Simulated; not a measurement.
# Calculated records

```xyz
7
Lattice="-2.848 2.848 5.064 2.848 -2.848 5.064 2.848 2.848 -5.064" Properties=species:S:1:pos:R:3 pbc="T T T" subject="A hypothetical structure for LiGaSiSe4" method="DFT, PBEsol, plane-wave PAW, files of the set soft_1, scalar-relativistic, no spin, cell and ions relaxed at zero pressure; PAW set soft_1 (and 1 further level or step)" program="unnamed code" settings_of_one_run="cutoff 420 eV, 7×7×7 k-mesh, Fermi-Dirac occupations, smearing width 0.05 eV, PAW set soft 1" cost="2 runs, 2 min in all on 4 threads of Arm Neoverse V1, shared host (the runs of this entry)" space_group_relaxed="I-4" conventional_cell="a = 5.696, b = 5.696, c = 10.127 Å; α = 90.0°, β = 90.0°, γ = 90.0°" volume_per_atom="23.47 Å³ (guess 26.01)"
Se    1.604   -1.375    6.256
Se    1.244    4.223    1.192
Se    1.473    1.244   -1.192
Se    1.375    1.604    3.872
Ga    0.000    0.000    5.064
Si    0.000    2.848    2.532
Li    2.848    0.000    2.532
```

[Logs are printed without paths, hosts, clocks, repeated set-up lines and the standing remarks that a program may print on its own settings, such as how far it seeks lower states.]

[Hosts, paths, dates, database ids (printed as entryN), source tags and the programs' standing remarks are cut or masked in the printed files.]
